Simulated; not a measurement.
# 3-layer puckered GeS (AB) in a perpendicular field

Aim: how the 3-layer puckered GeS (AB) screens a field along its normal, and what the field does to its bands. A positive field points along +c.

Program: an electronic-structure code. Level of theory: plane-wave DFT, LDA, built-in PAW, in the first sound run; inputs show where later runs differ. Results are calculated unless marked as measured.

## Step 1: Set-up

The cell holds 12 atoms: 6 Ge and 6 S. Cell: a = 4.470 Å, b = 3.670 Å, c = 57.620 Å, α = 90.0°, β = 90.0°, γ = 90.0°. Regions: layer 1: puckered GeS, 4 atoms (2 Ge and 2 S); layer 2: puckered GeS, 4 atoms (2 Ge and 2 S); layer 3: puckered GeS, 4 atoms (2 Ge and 2 S). Vacuum lies along c.

## Step 2: Relaxation

The starting cell is a guess, so the in-plane lattice and the atoms are relaxed first, with the slab cut off from its images along the normal.

input.yaml

```yaml
crystal:
  lattice:
    - [4.47, 0.0, 0.0]
    - [0.0, 3.67, 0.0]
    - [0.0, 0.0, 57.6200000024]
  atoms:
    - { symbol: Ge, position: [0.06, 0.0, 0.3844151336] }
    - { symbol: S, position: [0.44, 0.5, 0.3861506422] }
    - { symbol: S, position: [0.94, 0.0, 0.4250260326] }
    - { symbol: Ge, position: [0.56, 0.5, 0.4267615411] }
    - { symbol: Ge, position: [0.06, 0.5, 0.4788267963] }
    - { symbol: S, position: [0.44, 0.0, 0.4805623048] }
    - { symbol: S, position: [0.94, 0.5, 0.5194376952] }
    - { symbol: Ge, position: [0.56, 0.0, 0.5211732037] }
    - { symbol: Ge, position: [0.06, 0.0, 0.5732384589] }
    - { symbol: S, position: [0.44, 0.5, 0.5749739674] }
    - { symbol: S, position: [0.94, 0.0, 0.6138493578] }
    - { symbol: Ge, position: [0.56, 0.5, 0.6155848664] }
  periodic: [true, true, false]
kpoints:
  mp_grid: { grid: [8, 8, 1] }
hamiltonian:
  xc: lda
scf:
  occupations: { method: fermi_dirac, width: 0.05 }
  convergence: { dr2_threshold: 1.0e-09 }
relax:
  f_tol: 0.004
  max_steps: 90
  cell: {}
output:
  write_potential: true
  write_density: true
  volumetric_format: npy
```

Command:

```bash
> dft run input.yaml --threads 4 --pin off --max-ram 6144MiB --backend cpu --events-out ev --progress --plain --runs-dir out
```

Numbers of over 12 decimals in the logs are rounded to 6 here.

Output:

```text
Warning: relax.cell: scf.convergence.dr2_threshold = 1e-9 eV is looser than the 2.20660274299e-10 eV advised for a relaxation that steers and ends on the stress (1e-10 eV for each atom of the cell: 12, times the square of relax.cell.stress_2d_tol = 0.05 N/m over 23.3 Å (the atoms' height at the walk's start and 5 Å past either face), 2.144e-2 GPa, over a crystal's default 0.05). What an SCF threshold leaves in a stress goes as its square root, and in the free energy as the threshold itself, and one threshold admits the most on a small cell: [figures from the program's tests cut] Set scf.convergence.dr2_threshold to 2.20660274299e-10 eV or tighter. [rest of the remark cut]
Engine: dft, x86_64-unknown-linux-gnu
Pseudopotentials: kind: paw
Pseudopotential: Ge, paw, valence charge 14, recommended cutoff 420 eV (normal), Ge.paw
Pseudopotential: S, paw, valence charge 6, recommended cutoff 420 eV (normal), S.paw
Functional definition: SPW92
  exchange = slater_x
  correlation = pw_c
Crystal: 12 atoms, lattice volume = 945.250 Å³
Basis set: ecut = 420 eV, 18535 PW (Γ)
Bands: 72, of which v1, the nominal top of the filled ones, is band 60 counted from 1 (59 counted from 0)
Symmetry: 4 space group operations
Space group: Pmn21 (ITA 31), of the structure as read, at distance tolerance 9.8e-5 Å
k-points: 25 of 64 (time reversal used)
Non-local potential: Ge, projectors of the file, l = 0: 2, l = 1: 2, l = 2: 3, l = 3: 1
Non-local potential: S, projectors of the file, l = 0: 2, l = 1: 2, l = 2: 2
PAW form: soft (Blöchl's): semilocal exchange-correlation on the pseudo side does not see the compensation charge
PAW frozen core: Ge, regenerated for the run's functional, and the local potential with it (the file was generated under x = pbe(κ = 0.804, μ = 0.219515), c = pbe(β = 0.066725))
PAW frozen core: S, regenerated for the run's functional, and the local potential with it (the file was generated under x = pbe(κ = 0.804, μ = 0.219515), c = pbe(β = 0.066725))
PAW one-centre angular grid: Ge, 590 points (default); XC on 64 Gauss nodes
PAW one-centre angular grid: S, 110 points (default); XC on 64 Gauss nodes
Initial density: superposition of atomic densities (neutral atoms: chi_scale 0, normalization atom), corrected by the library's trained network
Initial wavefunctions: pseudopotential atomic-orbital guess
Functional: x = slater, c = lda
SCF iter   1: F=—  HF=-30514.008518 eV  |F-HF|=—  |Δ(HF+E_count)|=         —  Δρ=3.41e-3  dr2=1.64e-1  ethr=1.77e-3  ⟨swp⟩=9.2  Hψ=8332  notcnv=0  defer=2
preconditioner: auto → Resta (q_TF=auto, 1.934 Å⁻¹)  ε∞=2.2  [insulator: Δε(μ)=1.253 eV  Ē_g=8.523 eV  σ=0.050 eV  W_gap=1.00  n_scr=118 (ndim 8)  ℏωp=9.4 eV  f_vac=0.702  D(μ)=0.00/eV (n_scr^D=0)  ε∞_Penn≈2.2  vacuum switching on, ρ_ref=5.3e-3 e/Å³]
SCF iter   2: F=—  HF=-30513.961648 eV  |F-HF|=—  |Δ(HF+E_count)|=   4.69e-2  Δρ=1.47e-3  dr2=2.22e-2  ethr=1.37e-4  ⟨swp⟩=3.2  Hψ=3420  notcnv=0  defer=97
SCF iter   3: F=—  HF=-30513.959334 eV  |F-HF|=—  |Δ(HF+E_count)|=   2.31e-3  Δρ=7.47e-4  dr2=1.75e-2  ethr=1.85e-5  ⟨swp⟩=3.6  Hψ=3868  notcnv=0  defer=97
SCF iter   4: F=—  HF=-30513.957639 eV  |F-HF|=—  |Δ(HF+E_count)|=   1.69e-3  Δρ=3.92e-4  dr2=3.26e-3  ethr=1.45e-5  ⟨swp⟩=2.4  Hψ=2213  notcnv=0  defer=97
SCF iter   5: F=—  HF=-30513.957310 eV  |F-HF|=—  |Δ(HF+E_count)|=   3.29e-4  Δρ=1.20e-4  dr2=9.71e-5  ethr=2.72e-6  ⟨swp⟩=2.8  Hψ=2349  notcnv=0  defer=97
SCF iter   6: F=—  HF=-30513.957334 eV  |F-HF|=—  |Δ(HF+E_count)|=   2.37e-5  Δρ=2.83e-5  dr2=1.22e-5  ethr=8.09e-8  ⟨swp⟩=3.1  Hψ=3351  notcnv=0  defer=97
SCF iter   7: F=—  HF=-30513.957338 eV  |F-HF|=—  |Δ(HF+E_count)|=   4.66e-6  Δρ=9.95e-6  dr2=2.44e-6  ethr=1.02e-8  ⟨swp⟩=3.2  Hψ=3598  notcnv=0  defer=97
SCF iter   8: F=—  HF=-30513.957042 eV  |F-HF|=—  |Δ(HF+E_count)|=   2.96e-4  Δρ=2.64e-6  dr2=2.18e-7  ethr=2.04e-9  ⟨swp⟩=3.2  Hψ=3651  notcnv=0  defer=97
SCF iter   9: F=—  HF=-30513.957042 eV  |F-HF|=—  |Δ(HF+E_count)|=   6.63e-8  Δρ=1.26e-6  dr2=5.09e-8  ethr=1.82e-10  ⟨swp⟩=2.7  Hψ=3396  notcnv=0  defer=97
SCF iter  10: F=—  HF=-30513.957042 eV  |F-HF|=—  |Δ(HF+E_count)|=   1.64e-9  Δρ=4.73e-7  dr2=5.41e-9  ethr=4.25e-11  ⟨swp⟩=3.0  Hψ=3588  notcnv=0  defer=97
SCF iter  11: F=-30513.957042 eV  HF=-30513.957042 eV  |F-HF|=5.64e-10  |Δ(HF+E_count)|=   1.78e-9  Δρ=1.20e-7  dr2=2.14e-10  ethr=1.00e-12  ⟨swp⟩=10.4  Hψ=12157  notcnv=0
SCF 1 converged in 11 iterations: F = -30513.957042 eV  dr2 = 2.14e-10
  greatest PAW one-centre occupation: 0.999 electrons in one spin orbital (limit 2), on the Ge atom at site 7 (counted from 0), in its partial waves of l = 2
relax step   1: F+E_penalty+E_count = -30513.95704211 eV  Δ(F+E_penalty+E_count) = +0.000e0 eV  max|allowed force component| = 3.077e-1 eV/Å  Δτ_max = 0.0000 Å  P = -8.604 N/m  Ω = 945.250 Å³  fix = [c, alpha, beta]  reactions: c +0.000 N/m  (11 SCF iters, accepted)
Crystal: 12 atoms, lattice volume = 882.264 Å³
Basis set: ecut = 420 eV, 17133 PW (Γ)
Initial density: handed on by an earlier stage of this run
Initial wavefunctions: those handed on with the density
iter 1 solved again at ethr=1.19e-4 eV; its pass at ethr=3.10e-3 eV (dr2=1.43e-1 eV) is discarded
SCF iter   1: F=—  HF=-30514.446572 eV  |F-HF|=—  |Δ(HF+E_count)|=         —  Δρ=4.82e-3  dr2=1.45e-1  ethr=1.19e-4  ⟨swp⟩=2.8  Hψ=11175  notcnv=0
preconditioner: auto → Resta (q_TF=auto, 1.957 Å⁻¹)  ε∞=1.6  [insulator: Δε(μ)=1.032 eV  Ē_g=18.161 eV  σ=0.050 eV  W_gap=1.00  n_scr=110 (ndim 8)  ℏωp=13.7 eV  f_vac=0.707  D(μ)=0.00/eV (n_scr^D=0)  ε∞_Penn≈1.6  vacuum switching on, ρ_ref=2.4e-2 e/Å³]
SCF iter   2: F=—  HF=-30514.429018 eV  |F-HF|=—  |Δ(HF+E_count)|=   1.76e-2  Δρ=2.32e-3  dr2=1.21e-1  ethr=1.19e-4  ⟨swp⟩=3.7  Hψ=2767  notcnv=0
SCF iter   3: F=—  HF=-30514.445498 eV  |F-HF|=—  |Δ(HF+E_count)|=   1.65e-2  Δρ=2.09e-3  dr2=2.95e-1  ethr=1.01e-4  ⟨swp⟩=4.8  Hψ=3152  notcnv=0  defer=7  recentre
SCF iter   4: F=—  HF=-30514.415048 eV  |F-HF|=—  |Δ(HF+E_count)|=   3.05e-2  Δρ=5.97e-4  dr2=1.48e-3  ethr=1.01e-4  ⟨swp⟩=3.1  Hψ=2596  notcnv=0  defer=93
SCF iter   5: F=—  HF=-30514.415923 eV  |F-HF|=—  |Δ(HF+E_count)|=   8.75e-4  Δρ=1.97e-4  dr2=3.92e-4  ethr=1.23e-6  ⟨swp⟩=2.3  Hψ=3276  notcnv=0  defer=93
SCF iter   6: F=—  HF=-30514.415834 eV  |F-HF|=—  |Δ(HF+E_count)|=   8.85e-5  Δρ=6.26e-5  dr2=2.64e-5  ethr=3.27e-7  ⟨swp⟩=2.8  Hψ=3349  notcnv=0  defer=93
SCF iter   7: F=—  HF=-30514.415831 eV  |F-HF|=—  |Δ(HF+E_count)|=   3.00e-6  Δρ=2.38e-5  dr2=4.68e-6  ethr=2.20e-8  ⟨swp⟩=3.0  Hψ=3562  notcnv=0  defer=93
[...]
relax step   5: F+E_penalty+E_count = -30514.56561389 eV  Δ(F+E_penalty+E_count) = -6.689e-3 eV  max|allowed force component| = 4.142e-2 eV/Å  Δτ_max = 0.0178 Å  P = +0.123 N/m  Ω = 847.976 Å³  energy of the carried Pulay correction = +3.496e-3 eV  fix = [c, alpha, beta]  reactions: c +0.000 N/m  (9 SCF iters, accepted)
[...]
relax step   6: F+E_penalty+E_count = -30514.56637713 eV  Δ(F+E_penalty+E_count) = -7.632e-4 eV  max|allowed force component| = 7.699e-3 eV/Å  Δτ_max = 0.0120 Å  P = -0.070 N/m  Ω = 850.170 Å³  energy of the carried Pulay correction = +3.413e-3 eV  fix = [c, alpha, beta]  reactions: c +0.000 N/m  (9 SCF iters, accepted)
[...]
relax step   7: F+E_penalty+E_count = -30514.56649762 eV  Δ(F+E_penalty+E_count) = -1.205e-4 eV  max|allowed force component| = 2.651e-3 eV/Å  Δτ_max = 0.0049 Å  P = +0.009 N/m  Ω = 849.183 Å³  energy of the carried Pulay correction = +3.450e-3 eV  fix = [c, alpha, beta]  reactions: c +0.000 N/m  (8 SCF iters, accepted)
Initial wavefunctions: pseudopotential atomic-orbital guess (no wavefunctions were taken with the density)
iter 1 solved again at ethr=3.60e-7 eV; its pass at ethr=3.10e-3 eV (dr2=4.32e-4 eV) is discarded
SCF iter   1: F=—  HF=-30514.558330 eV  |F-HF|=—  |Δ(HF+E_count)|=         —  Δρ=1.42e-4  dr2=6.80e-6  ethr=3.60e-7  ⟨swp⟩=6.1  Hψ=17053  notcnv=0
preconditioner: auto → Resta (q_TF=auto, 1.969 Å⁻¹)  ε∞=1.6  [insulator: Δε(μ)=0.912 eV  Ē_g=18.271 eV  σ=0.050 eV  W_gap=1.00  n_scr=116 (ndim 8)  ℏωp=14.0 eV  f_vac=0.711  D(μ)=0.00/eV (n_scr^D=0)  ε∞_Penn≈1.6  vacuum switching on, ρ_ref=2.4e-2 e/Å³]
SCF iter   2: F=—  HF=-30514.560872 eV  |F-HF|=—  |Δ(HF+E_count)|=   2.54e-3  Δρ=7.38e-5  dr2=4.33e-6  ethr=5.67e-9  ⟨swp⟩=3.0  Hψ=3722  notcnv=0
SCF iter   3: F=—  HF=-30514.562357 eV  |F-HF|=—  |Δ(HF+E_count)|=   1.48e-3  Δρ=2.33e-5  dr2=1.72e-5  ethr=3.61e-9  ⟨swp⟩=4.0  Hψ=4207  notcnv=0  recentre
SCF iter   4: F=—  HF=-30514.562510 eV  |F-HF|=—  |Δ(HF+E_count)|=   1.53e-4  Δρ=1.53e-5  dr2=4.46e-6  ethr=3.61e-9  ⟨swp⟩=2.4  Hψ=2401  notcnv=0
SCF iter   5: F=—  HF=-30514.562736 eV  |F-HF|=—  |Δ(HF+E_count)|=   2.26e-4  Δρ=1.38e-6  dr2=1.61e-8  ethr=3.61e-9  ⟨swp⟩=2.4  Hψ=2219  notcnv=0
SCF iter   6: F=—  HF=-30514.562738 eV  |F-HF|=—  |Δ(HF+E_count)|=   2.59e-6  Δρ=4.41e-7  dr2=4.40e-9  ethr=1.35e-11  ⟨swp⟩=3.8  Hψ=4104  notcnv=0
SCF iter   7: F=-30514.562738 eV  HF=-30514.562738 eV  |F-HF|=9.07e-9  |Δ(HF+E_count)|=  4.07e-10  Δρ=1.41e-7  dr2=4.29e-10  ethr=1.00e-12  ⟨swp⟩=12.4  Hψ=14760  notcnv=0
SCF 8 converged in 7 iterations: F = -30514.562738 eV  dr2 = 4.29e-10
  greatest PAW one-centre occupation: 0.999 electrons in one spin orbital (limit 2), on the Ge atom at site 0 (counted from 0), in its partial waves of l = 2
relax step   8: F+E_penalty+E_count = -30514.56273838 eV  Δ(F+E_penalty+E_count) = +3.759e-3 eV  max|allowed force component| = 2.547e-3 eV/Å  Δτ_max = 0.0000 Å  P = +0.012 N/m  Ω = 849.183 Å³  fix = [c, alpha, beta]  reactions: c +0.000 N/m  stress off target by 2.00e-2 N/m on what of the cell is left free  SCF on the basis re-selected at this cell (its energy is not comparable with the rows above)  (7 SCF iters)
basis re-selected at this cell: Δ(F+E_penalty+E_count) = +3.759e-3 eV, ΔP = +0.004 N/m vs the last step (what re-selecting the basis moved, of the pressure what is left beyond the Pulay correction that the steps carried, after the strain that the cell walked since its last selection, with what the two solves' SCF thresholds leave and, on support functions, any second-order correction that the steps lacked; it is no measure of the basis error at this ecutwfc). The dense FFT grid was sized anew with the basis: this SCF ran on 27×25×400 points, the steps before it on 30×25×400, so part of this shift can come from that change (see relax.cell in the input reference). [rest of the remark cut]
WARN: The output density's exchange-correlation potential varies sharply where the density is thin. Do not read a vacuum level from v_tot or v_xc, or from such a field of the output density. On a cell that repeats whose density bears no net charge and no dipole along the vacuum's axis use v_es (v_loc + v_h of the components); under efield.dipole_correction with no amplitude use v_es + v_field, which holds any externa [...]
SCF converged after 7 iterations
Free energy (F): -30514.562738 eV
Harris-Foulkes:  -30514.562738 eV  (|F-HF|=9.07e-9)
Internal energy: -30514.562730 eV  (E = F + TS)
E sigma→0 (E₀):  -30514.562734 eV
Entropy (-TS):   -0.000008 eV (-0.001 meV/atom)
Fermi energy:    -4.415852 eV
--- Per-component energies (eV) ---
  E_band       = -2408.087912
  E_kinetic    = 1307.608847
  E_local      = -840323.289101  (includes V_loc(G=0)·N_el)
  E_nonlocal   = 2682.294603
  E_hartree    = 418361.909075
  E_xc         = -1030.091639
  E_vxc        = -917.872636  (∫ρ·V_xc dr)
  E_paw        = -15031.432379  (= ΣΔE_a)
  E_vpaw       = -1880.655488  (= ΣTr[D̂ρ^β])
  E_aug_tail   = 0.001655  (compensation charges beyond the density's cutoff)
  E_ewald      = 403506.067066
  E_core_change = 12.369143  (= ΣΔE_core)
  E_smearing   = -0.000008  (= −TS)
  E_closure    = 0.000000  (closes the sum)
  Σ components = -30514.562738   (vs F -30514.562738, Δ=0.00e0)
--- Forces (eV/Å), atoms counted from 1 ---
  atom   1  Ge     0.00255050     0.00000000    -0.00086871
  atom   2  S     -0.00202343     0.00000000    -0.00071756
  atom   3  S     -0.00098663    -0.00000000     0.00228672
  atom   4  Ge     0.00053073     0.00000000     0.00023792
  atom   5  Ge    -0.00081438    -0.00000000     0.00088756
  atom   6  S      0.00076173     0.00000000     0.00073658
  atom   7  S      0.00076173     0.00000000    -0.00073658
  atom   8  Ge    -0.00081438    -0.00000000    -0.00088756
  atom   9  Ge     0.00053073     0.00000000    -0.00023792
  atom  10  S     -0.00098663    -0.00000000    -0.00228672
  atom  11  S     -0.00202343     0.00000000     0.00071756
  atom  12  Ge     0.00255050     0.00000000     0.00086871
  max |Σ_I F_I| component: 3.70e-5 eV/Å
--- 2D stress c σ (N/m, compression-positive) ---
        0.004855       0.000000       0.000000
        0.000000       0.019994       0.000000
        0.000000       0.000000       0.000000
  P = ½ c Tr σ = 0.0124 N/m
--- Band table (eV; the first three rows and the last of 25) ---
  k-point 0: bands = [... 56 lower, -6.7517, -5.4390, -5.2184, -5.0908, -3.9772, -2.8031, -2.3453, -2.3411, ... 8 higher]
  k-point 1: bands = [... 56 lower, -6.3827, -5.4259, -5.2574, -5.2045, -3.8935, -2.7365, -1.9410, -1.8946, ... 8 higher]
  k-point 2: bands = [... 56 lower, -5.8261, -5.7379, -5.5292, -5.4987, -3.5231, -2.9350, -2.6903, -2.6668, ... 8 higher]
  k-point 24: bands = [... 56 lower, -6.7391, -6.7391, -6.6511, -6.6511, -1.8712, -1.8712, -1.8162, -1.8162, ... 8 higher]
  the weakly bound empty levels are not read free of the cell's end (no_gap_told)
--- Relaxed structure (7 steps of the walk, 7 accepted, 1 SCFs on fresh bases) ---
  F+E_penalty+E_count = -30514.56273838 eV   max|allowed force component| = 2.547e-3 eV/Å   (the final SCF, on the basis selected at the relaxed cell)
  cell:  # Å, volume = 849.1833 Å³
    - [3.982143, 0.0, 0.0]
    - [0.0, 3.700934, 0.0]
    - [0.0, 0.0, 57.6200000024]
  atoms:
    - { symbol: Ge, position: [0.039184, 0, 0.388776] }
    - { symbol: S, position: [0.448449, 0.500000, 0.391900] }
    - { symbol: S, position: [0.950712, 0, 0.429446] }
    - { symbol: Ge, position: [0.546877, 0.500000, 0.432839] }
    - { symbol: Ge, position: [0.058239, 0.500000, 0.477260] }
    - { symbol: S, position: [0.456540, 0, 0.481630] }
    - { symbol: S, position: [0.956540, 0.500000, 0.518370] }
    - { symbol: Ge, position: [0.558239, 0, 0.522740] }
    - { symbol: Ge, position: [0.046877, 0, 0.567161] }
    - { symbol: S, position: [0.450712, 0.500000, 0.570554] }
    - { symbol: S, position: [0.948449, 0, 0.608100] }
    - { symbol: Ge, position: [0.539184, 0.500000, 0.611224] }
```

Elapsed: 3.3 min, on 4 threads of Intel Xeon Platinum 8559C (Emerald Rapids), shared host; peak memory 2.4 GiB; 13 min of CPU time.

The steps of the relaxation:

```
step  energy less that of the first step (eV)  largest force component (eV/Å)  volume (Å³)
   1                                   0.0000                          0.3077       945.25
   2                                  -0.4585                          0.1854       882.26
   3                                  -0.5680                          0.1102       853.05
   4                                  -0.6019                          0.0960       844.11
   5                                  -0.6086                          0.0414       847.98
   6                                  -0.6093                          0.0077       850.17
   7                                  -0.6095                          0.0027       849.18
  8*                                  -0.6057                          0.0025       849.18
```

Relaxation steps marked * repeat the geometry before them on a plane-wave basis chosen anew for their cell, so energy and pressure can jump there.

Forces are held to the 4 operations that the run works with; a distortion that breaks them can't arise in this run.

```
cell as run  before  after   change
      a (Å)   4.470  3.982  -10.9 %
      b (Å)   3.670  3.701   +0.8 %
```

The atoms that moved most (Å, along periodic axes as changes of fractional coordinates times the final cell, across vacuum about the mean position):

```
atom      dx     dy      dz  length
 Ge4  -0.052  0.000   0.350   0.354
 Ge9  -0.052  0.000  -0.350   0.354
  S2   0.034  0.000   0.331   0.333
 S11   0.034  0.000  -0.331   0.333
Ge12  -0.083  0.000  -0.251   0.265
 Ge1  -0.083  0.000   0.251   0.265
  S3   0.043  0.000   0.255   0.258
 S10   0.043  0.000  -0.255   0.258
```

The lattice constant a goes from 4.470 to 3.982 Å.

(Part 1 of 3 ends here.)

[Logs are printed without paths, hosts, clocks, repeated set-up lines and the standing remarks that a program may print on its own settings, such as how far it seeks lower states.]

[Hosts, paths, dates, database ids (printed as entryN), source tags and the programs' standing remarks are cut or masked in the printed files.]

[Maps of the electrostatic potential energy from the program leave out the sawtooth potential of an applied field or a dipole correction, so their vacuum need not be flat; planar profiles and work functions include it.]
